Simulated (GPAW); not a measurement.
**Ballistic transport through a Fe chain with an S atom on top of one atom, from relaxation to T(E)**

How well does a Fe chain with an S atom on top of one atom conduct once its atoms have relaxed, and how much do cheaper levels lose?

Program: GPAW 26.7.0. Level of theory: GPAW LCAO, PAW setups; relaxation of the junction within the symmetry of its start, lead ends held, in the first sound run; inputs show where later runs differ. Results are calculated unless marked as measured.

This is a report of a sequence of runs, with most program output left out.

### 1. The structure

The cell holds 14 atoms: 13 Fe and 1 S. Its edges and angles: a = 9.000 Å, b = 9.000 Å, c = 29.380 Å, α = 90.0°, β = 90.0°, γ = 90.0°. Regions: left lead, 6 atoms (6 Fe); channel, 2 atoms (1 Fe and 1 S); right lead, 6 atoms (6 Fe). Vacuum lies along a and b. The structure is stacked along c, and the current runs across the ab planes.

### 2. Relaxation

Transmission follows bond lengths closely, so the atoms between the held lead ends are relaxed first, within whatever symmetry the start has.

run.py reads:

```python
import json
from ase import Atoms
from ase.constraints import FixAtoms
from ase.optimize import BFGS
from gpaw import GPAW, FermiDirac

device = Atoms(
    ['Fe', 'Fe', 'Fe', 'Fe', 'Fe', 'Fe', 'Fe', 'S', 'Fe', 'Fe', 'Fe', 'Fe', 'Fe', 'Fe'],
    positions=[
        [4.50000, 4.50000, 1.13000],
        [4.50000, 4.50000, 3.39000],
        [4.50000, 4.50000, 5.65000],
        [4.50000, 4.50000, 7.91000],
        [4.50000, 4.50000, 10.17000],
        [4.50000, 4.50000, 12.43000],
        [4.50000, 4.50000, 14.69000],
        [6.46250, 4.50000, 14.69000],
        [4.50000, 4.50000, 16.95000],
        [4.50000, 4.50000, 19.21000],
        [4.50000, 4.50000, 21.47000],
        [4.50000, 4.50000, 23.73000],
        [4.50000, 4.50000, 25.99000],
        [4.50000, 4.50000, 28.25000]],
    cell=[[9.0, 0.0, 0.0], [0.0, 9.0, 0.0], [0.0, 0.0, 29.38]],
    pbc=True,
    magmoms=[3.0, 3.0, 3.0, 3.0, 3.0, 3.0, 3.0, 0.0, 3.0, 3.0, 3.0, 3.0, 3.0, 3.0])

device.set_constraint(FixAtoms([0, 1, 2, 3, 4, 9, 10, 11, 12, 13]))
device.calc = GPAW(mode='lcao', basis='dzp', xc='PBE', h=0.18,
                   kpts={'size': (1, 1, 3), 'gamma': True},
                   symmetry={'tolerance': 1e-3, 'extra_ids': [1, 1, 1, 1, 1, 0, 0, 0, 0, 1, 1, 1, 1, 1]},
                   occupations=FermiDirac(0.1), maxiter=250,
                   mixer=dict(beta=0.05, nmaxold=8, weight=100.0),
                   convergence=dict(density=0.0001), txt='relax.txt')
path = []
opt = BFGS(device, maxstep=0.15)
opt.attach(lambda: path.append((device.get_potential_energy(), device.positions.tolist(), device.get_forces().tolist())))
relaxed = bool(opt.run(fmax=0.05, steps=50))
json.dump(dict(relaxed=relaxed, path=path, positions=device.positions.tolist(), moments=device.get_magnetic_moments().tolist(),
               forces=device.get_forces(apply_constraint=False).tolist()), open('result.json', 'w'))
```

On the command line:

```bash
$ OMP_NUM_THREADS=1 OPENBLAS_NUM_THREADS=1 python run.py
```

The job ended after 43 min (1 thread of Arm Neoverse V1, shared host; peak memory 1.6 GiB).

Step by step:

| step | energy less that of the first step (eV) | largest force (eV/Å) |
| --- | --- | --- |
| 1 | 0.0000 | 2.2782 |
| 2 | -0.0800 | 1.0556 |
| 3 | -0.1166 | 0.5880 |
| 4 | -0.1579 | 1.1340 |
| 5 | -0.3218 | 2.1914 |
| 6 | -0.5133 | 2.6073 |
| 7 | -0.7313 | 2.5380 |
| 8 | -0.8673 | 2.1142 |
| 9 | -0.9046 | 1.5746 |
| 10 | -0.9473 | 1.5513 |
| 11 | -1.0699 | 1.1800 |
| 12 | -1.0992 | 1.1471 |
| 13 | -1.1152 | 1.2212 |
| 14 | -1.1344 | 1.1686 |
| 15 | -1.1631 | 1.0506 |
| 16 | -1.2197 | 0.6278 |
| 17 | -1.2562 | 0.3923 |
| 18 | -1.2768 | 0.0536 |
| 19 | -1.2766 | 0.0274 |

The atoms that moved most (Å):

| atom | dx | dy | dz | length |
| --- | --- | --- | --- | --- |
| Fe7 | -0.629 | 0.000 | 0.000 | 0.629 |
| Fe9 | 0.510 | 0.000 | -0.232 | 0.560 |
| Fe6 | 0.510 | 0.000 | 0.232 | 0.560 |
| S8 | -0.373 | 0.000 | 0.000 | 0.373 |

Numbers from this step:

```
sum of the site moments : 40.00 μB
```

Site moment by atom:

| atom | site moment (μB) |
| --- | --- |
| Fe1 | 3.11 |
| Fe2 | 3.10 |
| Fe3 | 3.11 |
| Fe4 | 3.11 |
| Fe5 | 3.14 |
| Fe6 | 2.95 |
| Fe7 | 2.88 |
| S8 | 0.09 |
| Fe9 | 2.95 |
| Fe10 | 3.14 |
| Fe11 | 3.11 |
| Fe12 | 3.11 |
| Fe13 | 3.10 |
| Fe14 | 3.11 |

The relaxation lowered the energy of the cell by 1.28 eV (energies extrapolated to zero smearing; the optimiser's log prints free energies). The largest force left on a free atom is 0.027 eV/Å.

### 3. Double-zeta polarised basis

The script solves lead and junction separately, takes H and S in the orbital basis, and joins semi-infinite leads through their self-energies; the dzp basis is the working standard.

This step: GPAW LCAO, PAW setups; Landauer transmission from Green's functions with principal layers (ASE), zero bias (GPAW 26.7.0).

run.py reads:

```python
import json
import numpy as np
from ase import Atoms
from ase.transport.calculators import TransportCalculator
from gpaw import GPAW, FermiDirac
from gpaw.lcao.tools import get_lcao_hamiltonian
from scipy.linalg import eigh

# The junction with lead layers at both ends, along the third cell vector
device = Atoms(
    ['Fe', 'Fe', 'Fe', 'Fe', 'Fe', 'Fe', 'Fe', 'S', 'Fe', 'Fe', 'Fe', 'Fe', 'Fe', 'Fe'],
    positions=[
        [4.50000, 4.50000, 1.13000],
        [4.50000, 4.50000, 3.39000],
        [4.50000, 4.50000, 5.65000],
        [4.50000, 4.50000, 7.91000],
        [4.50000, 4.50000, 10.17000],
        [5.00984, 4.50000, 12.66218],
        [3.87146, 4.50000, 14.69000],
        [6.08954, 4.50000, 14.69000],
        [5.00984, 4.50000, 16.71782],
        [4.50000, 4.50000, 19.21000],
        [4.50000, 4.50000, 21.47000],
        [4.50000, 4.50000, 23.73000],
        [4.50000, 4.50000, 25.99000],
        [4.50000, 4.50000, 28.25000]],
    cell=[[9.0, 0.0, 0.0], [0.0, 9.0, 0.0], [0.0, 0.0, 29.38]],
    pbc=True,
    magmoms=[3.0, 3.0, 3.0, 3.0, 3.0, 3.0, 3.0, 0.0, 3.0, 3.0, 3.0, 3.0, 3.0, 3.0])

# One principal layer of the lead: the first 3 atoms of the device
lead = Atoms(
    ['Fe', 'Fe', 'Fe'],
    positions=[
        [4.50000, 4.50000, 1.13000],
        [4.50000, 4.50000, 3.39000],
        [4.50000, 4.50000, 5.65000]],
    cell=[[9.0, 0.0, 0.0], [0.0, 9.0, 0.0], [0.0, 0.0, 6.78]],
    pbc=True,
    magmoms=[3.0, 3.0, 3.0])

settings = dict(mode='lcao', basis='dzp', xc='PBE', h=0.18,
                occupations=FermiDirac(0.1), maxiter=250,
                mixer=dict(beta=0.05, nmaxold=8, weight=100.0),
                convergence=dict(density=0.0001))
energies = np.arange(-2, 2 + 1e-9, 0.025)
eta = 0.0001
n1, n2 = 1, 1
# k and -k transmit alike, so half of the mesh across the current serves
mesh = [(i, j) for i in range(n1) for j in range(n2) if (i, j) <= (-i % n1, -j % n2)]
weights = np.array([1 if (i, j) == (-i % n1, -j % n2) else 2 for i, j in mesh]) / (n1 * n2)

# [... helper functions left out ...]
fermi_lead = ground_state(lead, (1, 1, 17), 'lead.txt')
fermi_device = ground_state(device, (1, 1, 3), 'device.txt')
# [... loop over the mesh left out, but for ...]
        # Shift the lead onto the potential of the device's first layer
        shift = ((H[:, 0, 0] - H0[:, 0, 0]) / S0[0, 0]).real.mean()
# [...]
kT = 8.617333e-5 * 300
bias = [0.1, 0.2, 0.5, 1.0, 1.5, 2.0]
# [... integrals and printing left out ...]
```

Elapsed: 7.7 min, on 1 thread; peak memory 1.7 GiB.

Numbers from this step:

- conductance: 0.4688 G₀
- largest coupling past the next principal layer: 5.77e-5 eV
- largest misfit of the first principal layer: 0.1244 eV
- shift that aligns the lead: 0.003692 eV
- basis functions of the junction: 208
- basis functions of a principal layer: 45
- transmission at the Fermi level, spin up: 0.04144
- transmission at the Fermi level, spin down: 0.8319

Each spin. Table of transmission, zone mean by energy, zero at the Fermi level:

| energy (eV) | T, spin up | T, spin down |
| --- | --- | --- |
| -2.000 | 0.899 | 0.662 |
| -1.900 | 0.606 | 0.378 |
| -1.800 | 0.576 | 0.236 |
| -1.700 | 0.722 | 0.169 |
| -1.600 | 1.29 | 0.140 |
| -1.550 | 2.01 | 0.135 |
| -1.500 | 1.80 | 0.136 |
| -1.400 | 2.10 | 0.161 |
| -1.300 | 1.16 | 0.271 |
| -1.200 | 1.03 | 0.680 |
| -1.100 | 0.938 | 0.964 |
| -1.000 | 0.494 | 0.933 |
| -0.900 | 0.201 | 0.693 |
| -0.800 | 0.0958 | 0.657 |
| -0.700 | 0.0572 | 0.913 |
| -0.600 | 0.0413 | 2.02 |
| -0.500 | 0.0402 | 1.44 |
| -0.400 | 0.0317 | 1.48 |
| -0.300 | 0.0312 | 1.65 |
| -0.200 | 0.0324 | 1.14 |
| -0.100 | 0.0356 | 0.606 |
| 0.000 | 0.0414 | 0.832 |
| 0.100 | 0.0528 | 0.964 |
| 0.200 | 0.0786 | 1.42 |
| 0.300 | 0.163 | 2.24 |
| 0.400 | 0.768 | 2.20 |
| 0.425 | 0.994 | 2.12 |
| 0.500 | 0.178 | 1.93 |
| 0.550 | 0.0558 | 2.45 |
| 0.600 | 0.0213 | 1.90 |
| 0.700 | 0.00375 | 1.81 |
| 0.800 | 4.8e-4 | 1.45 |
| 0.900 | 2.0e-7 | 1.39 |
| 1.000 | 2.1e-4 | 1.50 |
| 1.100 | 5.8e-4 | 1.66 |
| 1.200 | 9.4e-4 | 1.97 |
| 1.225 | 0.00103 | 2.03 |
| 1.300 | 0.00127 | 1.65 |
| 1.400 | 0.00153 | 1.01 |
| 1.500 | 0.00173 | 0.668 |
| 1.600 | 0.00188 | 0.580 |
| 1.700 | 0.00198 | 0.893 |
| 1.800 | 0.00202 | 1.50 |
| 1.900 | 0.00202 | 1.07 |
| 2.000 | 0.00198 | 0.206 |

Not self-consistent under bias; the bias window is split evenly. The current through one cell, from the zero-bias transmission by bias:

| bias (V) | current through one cell, from the zero-bias transmission (μA) |
| --- | --- |
| 0.100 | 3.59 |
| 0.200 | 7.14 |
| 0.500 | 21.9 |
| 1.000 | 61.4 |
| 1.500 | 94.6 |
| 2.000 | 118 |

The transmission of the three most open eigenchannels by energy, zero at the Fermi level:

| energy (eV) | channel 1 up | channel 2 up | channel 3 up | channel 1 down | channel 2 down | channel 3 down |
| --- | --- | --- | --- | --- | --- | --- |
| -2.000 | 0.720 | 0.113 | 0.0382 | 0.662 | 0 | 0 |
| -1.800 | 0.282 | 0.268 | 0.0192 | 0.236 | 0 | 0 |
| -1.600 | 0.762 | 0.364 | 0.159 | 0.140 | 0 | 0 |
| -1.400 | 0.994 | 0.983 | 0.120 | 0.161 | 0 | 0 |
| -1.200 | 0.969 | 0.0553 | 0.00971 | 0.679 | 9.9e-4 | 6.4e-5 |
| -1.000 | 0.494 | 1.3e-11 | 0 | 0.908 | 0.0125 | 0.00679 |
| -0.800 | 0.0958 | 0 | 0 | 0.318 | 0.271 | 0.0343 |
| -0.600 | 0.0413 | 0 | 0 | 0.981 | 0.755 | 0.220 |
| -0.400 | 0.0317 | 0 | 0 | 0.983 | 0.376 | 0.0804 |
| -0.200 | 0.0324 | 0 | 0 | 0.560 | 0.467 | 0.105 |
| 0.000 | 0.0414 | 0 | 0 | 0.344 | 0.256 | 0.220 |
| 0.200 | 0.0786 | 0 | 0 | 0.752 | 0.346 | 0.243 |
| 0.400 | 0.768 | 0 | 0 | 0.913 | 0.880 | 0.228 |
| 0.600 | 0.0213 | 0 | 0 | 0.841 | 0.539 | 0.298 |
| 0.800 | 4.8e-4 | 0 | 0 | 0.664 | 0.603 | 0.152 |
| 1.000 | 2.1e-4 | 0 | 0 | 0.980 | 0.267 | 0.254 |
| 1.200 | 9.4e-4 | 0 | 0 | 0.996 | 0.786 | 0.179 |
| 1.400 | 0.00153 | 0 | 0 | 0.807 | 0.160 | 0.0290 |
| 1.600 | 0.00188 | 0 | 0 | 0.575 | 0.00426 | 3.4e-4 |
| 1.800 | 0.00202 | 0 | 0 | 0.936 | 0.567 | 4.0e-4 |
| 2.000 | 0.00198 | 0 | 0 | 0.206 | 3.5e-10 | 0 |

Couplings past the next layer reach 5.8e-5 eV, small enough to drop; the matrix elements of the cell's first layer differ from the bulk lead's by up to 0.12 eV. That layer keeps its own values in the calculation, and only beyond it is the lead taken as perfect. The Fermi levels of lead and junction count from different zeros of potential, one for each periodic cell; with both set to zero, the small remaining shift is what aligns them. By hand: G = 0.4688 × 77.48 μS = 36.3 μS, a resistance of 27.5 kΩ; at 0.1 V a linear junction would pass 3.63 μA, and the integral over the bias window gives 3.59 μA.

### 4. Single-zeta polarised basis

One radial function a shell plus polarisation makes the matrices smaller; the question is what that costs.

Changes to run.py since step 3:

```diff
@@ -41,3 +41,3 @@
 
-settings = dict(mode='lcao', basis='dzp', xc='PBE', h=0.18,
+settings = dict(mode='lcao', basis='szp(dzp)', xc='PBE', h=0.18,
                 occupations=FermiDirac(0.1), maxiter=250,
```

Wall time 4 min (1 thread); peak memory 1.7 GiB.

This step gave:

```yaml
conductance: 0.2947 G₀
largest_coupling_past_the_next_principal_layer: 5.85e-5 eV
largest_misfit_of_the_first_principal_layer: 0.08216 eV
shift_that_aligns_the_lead: 0.01191 eV
basis_functions_of_the_junction: 126
basis_functions_of_a_principal_layer: 27
transmission_at_the_fermi_level_spin_up: 0.05722
transmission_at_the_fermi_level_spin_down: 0.5115
```

Each spin. The transmission, zone mean by energy, zero at the Fermi level:

| energy (eV) | T, spin up | T, spin down |
| --- | --- | --- |
| -2.000 | 0.758 | 0.234 |
| -1.900 | 0.720 | 0.200 |
| -1.800 | 0.873 | 0.184 |
| -1.700 | 1.88 | 0.184 |
| -1.600 | 1.94 | 0.200 |
| -1.575 | 2.06 | 0.207 |
| -1.500 | 1.42 | 0.236 |
| -1.400 | 1.09 | 0.304 |
| -1.300 | 1.03 | 0.425 |
| -1.200 | 1.02 | 0.634 |
| -1.100 | 0.988 | 0.930 |
| -1.000 | 0.373 | 0.968 |
| -0.900 | 0.153 | 0.735 |
| -0.800 | 0.0888 | 0.701 |
| -0.700 | 0.0674 | 0.925 |
| -0.600 | 0.0596 | 1.20 |
| -0.500 | 0.0569 | 1.28 |
| -0.400 | 0.0561 | 1.41 |
| -0.300 | 0.0560 | 1.24 |
| -0.200 | 0.0562 | 1.40 |
| -0.100 | 0.0563 | 0.552 |
| 0.000 | 0.0572 | 0.511 |
| 0.100 | 0.0512 | 0.627 |
| 0.200 | 0.0529 | 1.37 |
| 0.300 | 0.0522 | 2.07 |
| 0.400 | 0.0510 | 1.93 |
| 0.475 | 0.0500 | 2.17 |
| 0.500 | 0.0496 | 1.84 |
| 0.600 | 0.0479 | 1.75 |
| 0.700 | 0.0461 | 1.37 |
| 0.800 | 0.0442 | 1.14 |
| 0.900 | 0.0421 | 1.23 |
| 1.000 | 0.0399 | 1.75 |
| 1.100 | 0.0376 | 1.79 |
| 1.200 | 0.0352 | 1.88 |
| 1.300 | 0.0328 | 1.91 |
| 1.325 | 0.0322 | 1.94 |
| 1.400 | 0.0304 | 1.57 |
| 1.500 | 0.0279 | 1.10 |
| 1.600 | 0.0254 | 1.06 |
| 1.700 | 0.0229 | 0.964 |
| 1.800 | 0.0205 | 0.882 |
| 1.900 | 0.0181 | 0.993 |
| 2.000 | 0.0158 | 0.816 |

Not self-consistent under bias; the bias window is split evenly. Table of current through one cell, from the zero-bias transmission by bias:

| bias (V) | current through one cell, from the zero-bias transmission (μA) |
| --- | --- |
| 0.100 | 2.32 |
| 0.200 | 4.91 |
| 0.500 | 18.6 |
| 1.000 | 52.1 |
| 1.500 | 79.2 |
| 2.000 | 101 |

The transmission of the three most open eigenchannels by energy, zero at the Fermi level:

| energy (eV) | channel 1 up | channel 2 up | channel 3 up | channel 1 down | channel 2 down | channel 3 down |
| --- | --- | --- | --- | --- | --- | --- |
| -2.000 | 0.424 | 0.318 | 0.0118 | 0.234 | 0 | 0 |
| -1.800 | 0.688 | 0.107 | 0.0719 | 0.184 | 0 | 0 |
| -1.600 | 0.972 | 0.884 | 0.0822 | 0.200 | 0 | 0 |
| -1.400 | 0.950 | 0.0865 | 0.0528 | 0.304 | 0 | 0 |
| -1.200 | 0.961 | 0.0609 | 0.00331 | 0.634 | 0 | 0 |
| -1.000 | 0.373 | 2.0e-10 | 0 | 0.946 | 0.0184 | 0.00339 |
| -0.800 | 0.0888 | 0 | 0 | 0.393 | 0.293 | 0.0130 |
| -0.600 | 0.0596 | 0 | 0 | 0.918 | 0.235 | 0.0334 |
| -0.400 | 0.0561 | 0 | 0 | 0.903 | 0.233 | 0.211 |
| -0.200 | 0.0562 | 0 | 0 | 0.973 | 0.309 | 0.109 |
| 0.000 | 0.0572 | 0 | 0 | 0.385 | 0.123 | 0.00336 |
| 0.200 | 0.0529 | 0 | 0 | 0.652 | 0.375 | 0.187 |
| 0.400 | 0.0510 | 0 | 0 | 0.993 | 0.491 | 0.399 |
| 0.600 | 0.0479 | 0 | 0 | 0.996 | 0.575 | 0.129 |
| 0.800 | 0.0442 | 0 | 0 | 0.509 | 0.337 | 0.296 |
| 1.000 | 0.0399 | 0 | 0 | 0.970 | 0.707 | 0.0731 |
| 1.200 | 0.0352 | 0 | 0 | 0.988 | 0.841 | 0.0469 |
| 1.400 | 0.0304 | 0 | 0 | 0.944 | 0.585 | 0.0451 |
| 1.600 | 0.0254 | 0 | 0 | 0.969 | 0.0882 | 0.00261 |
| 1.800 | 0.0205 | 0 | 0 | 0.704 | 0.177 | 3.3e-4 |
| 2.000 | 0.0158 | 0 | 0 | 0.671 | 0.146 | 9.8e-5 |

Site moment by atom:

| atom | site moment (μB) |
| --- | --- |
| Fe1 | 3.19 |
| Fe2 | 3.19 |
| Fe3 | 3.20 |
| Fe4 | 3.20 |
| Fe5 | 3.25 |
| Fe6 | 3.07 |
| Fe7 | 3.12 |
| S8 | 0.09 |
| Fe9 | 3.07 |
| Fe10 | 3.25 |
| Fe11 | 3.20 |
| Fe12 | 3.20 |
| Fe13 | 3.19 |
| Fe14 | 3.19 |

The conductance, 0.295 G₀, lies 37 % below that of the dzp run.

### 5. GPAW, sz: basis = "sz(dzp)"

One function for each valence shell of the setup, as for a first survey of a large system.

Changes to run.py since step 4:

```diff
@@ -41,3 +41,3 @@
 
-settings = dict(mode='lcao', basis='szp(dzp)', xc='PBE', h=0.18,
+settings = dict(mode='lcao', basis='sz(dzp)', xc='PBE', h=0.18,
                 occupations=FermiDirac(0.1), maxiter=250,
```

Elapsed: 3.3 min, on 1 thread; peak memory 1.6 GiB.

This step gave:

```
conductance                                    : 0.4269 G₀
largest coupling past the next principal layer : 5.86e-5 eV
largest misfit of the first principal layer    : 0.1021 eV
shift that aligns the lead                     : -0.02192 eV
basis functions of the junction                : 82
basis functions of a principal layer           : 18
transmission at the Fermi level, spin up       : 0.08543
transmission at the Fermi level, spin down     : 0.7224
```

The conductance, 0.427 G₀, lies 8.9 % below that of the dzp run.

### 6. LDA in the dzp basis: xc = "LDA"

Back in the dzp basis, the functional changes from PBE to LDA, to set the spread between functionals beside that between bases.

Changes to run.py since step 5:

```diff
@@ -41,3 +41,3 @@
 
-settings = dict(mode='lcao', basis='sz(dzp)', xc='PBE', h=0.18,
+settings = dict(mode='lcao', basis='dzp', xc='LDA', h=0.18,
                 occupations=FermiDirac(0.1), maxiter=250,
```

Elapsed: 2.3 min, on 1 thread; peak memory 1.8 GiB.

Numbers from this step:

```
conductance                                    : 0.6480 G₀
largest coupling past the next principal layer : 3.89e-5 eV
largest misfit of the first principal layer    : 0.03635 eV
shift that aligns the lead                     : 0.004327 eV
basis functions of the junction                : 208
basis functions of a principal layer           : 45
transmission at the Fermi level, spin up       : 0.04076
transmission at the Fermi level, spin down     : 0.8391
```

The conductance, 0.648 G₀, lies 38 % above that of the dzp run.

### 7. The structure as built: geometry = "as built"

The dzp basis with PBE on the structure as first built shows what the relaxation was worth.

Changes to run.py since step 6:

```diff
@@ -17,6 +17,6 @@
         [4.50000, 4.50000, 10.17000],
-        [5.00984, 4.50000, 12.66218],
-        [3.87146, 4.50000, 14.69000],
-        [6.08954, 4.50000, 14.69000],
-        [5.00984, 4.50000, 16.71782],
+        [4.50000, 4.50000, 12.43000],
+        [4.50000, 4.50000, 14.69000],
+        [6.46250, 4.50000, 14.69000],
+        [4.50000, 4.50000, 16.95000],
         [4.50000, 4.50000, 19.21000],
@@ -41,3 +41,3 @@
 
-settings = dict(mode='lcao', basis='dzp', xc='LDA', h=0.18,
+settings = dict(mode='lcao', basis='dzp', xc='PBE', h=0.18,
                 occupations=FermiDirac(0.1), maxiter=250,
```

It took 6.6 min on 1 thread; peak memory 1.8 GiB.

Numbers from this step:

- conductance: 1.557 G₀
- largest coupling past the next principal layer: 5.77e-5 eV
- largest misfit of the first principal layer: 0.1175 eV
- shift that aligns the lead: 0.01350 eV
- transmission at the Fermi level, spin up: 0.1912
- transmission at the Fermi level, spin down: 2.895

The conductance, 1.56 G₀, lies 232 % above that of the dzp run.

### 8. All levels side by side

Times are for 1 thread of Arm Neoverse V1, shared host. The series side by side:

| no. | run | conductance (G₀) | time | memory (GiB) |
| --- | --- | --- | --- | --- |
| 1 | dzp | 0.4688 | 7.7 min | 1.7 |
| 2 | szp | 0.2947 | 4 min | 1.7 |
| 3 | sz | 0.4269 | 3.3 min | 1.6 |
| 4 | dzp LDA | 0.6480 | 2.3 min | 1.8 |
| 5 | asbuilt | 1.557 | 6.6 min | 1.8 |

[end of part 1 of 2]

[Logs are printed without paths, hosts, clocks, repeated set-up lines and the standing remarks that a program may print on its own settings, such as how far it seeks lower states.]

[Hosts, paths, dates, database ids (printed as entryN), source tags and the programs' standing remarks are cut or masked in the printed files.]
